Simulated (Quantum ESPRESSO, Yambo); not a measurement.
An input for Quantum ESPRESSO 7.5 (SnSeS (1T monolayer (Janus))):

```
&control
  calculation = 'scf'
  prefix = 'x'
  outdir = 'o'
  pseudo_dir = 'pseudo'
/
&system
  ibrav = 0
  nat = 3
  ntyp = 3
  ecutwfc = 104.0
  nbnd = 31
  force_symmorphic = .true.
/
&electrons
  conv_thr = 1e-10
  electron_maxstep = 80
  mixing_beta = 0.5
/
ATOMIC_SPECIES
  Sn 118.71 Sn.upf
  S 32.06 S.upf
  Se 78.971 Se.upf
CELL_PARAMETERS angstrom
  3.7894614541 -0.0000000000 0.0000000000
  -1.8947307270 3.2817698859 0.0000000000
  0.0000000000 0.0000000000 15.0000000000
ATOMIC_POSITIONS crystal
  Sn 0.0000000000 0.0000000000 0.5034423707
  S 0.3333333333 0.6666666667 0.6008069445
  Se 0.6666666667 0.3333333333 0.3957506848
K_POINTS automatic
  9 9 1 0 0 0
```

```sh
OMP_NUM_THREADS=1 mpirun -n 4 pw.x -nk 4 -in pw.in > pw.out
```

**Question.** Estimate wall time and host memory on 4 MPI ranks of Arm Neoverse V1, shared host.

It took 48 s; on shared hardware allow 24 s to 97 s. Peak host memory was 0.95 GiB.

[Paths, hosts, dates, memory and timing lines, banners, echoed tables and standing remarks are left out of the program output.]

[Logs are printed without paths, hosts, clocks, repeated set-up lines and the standing remarks that a program may print on its own settings, such as how far it seeks lower states.]

[Runs of the session that timed out or met a known fault of the program may be left out.]

[Hosts, paths, dates, database ids (printed as entryN), source tags and the programs' standing remarks are cut or masked in the printed files.]
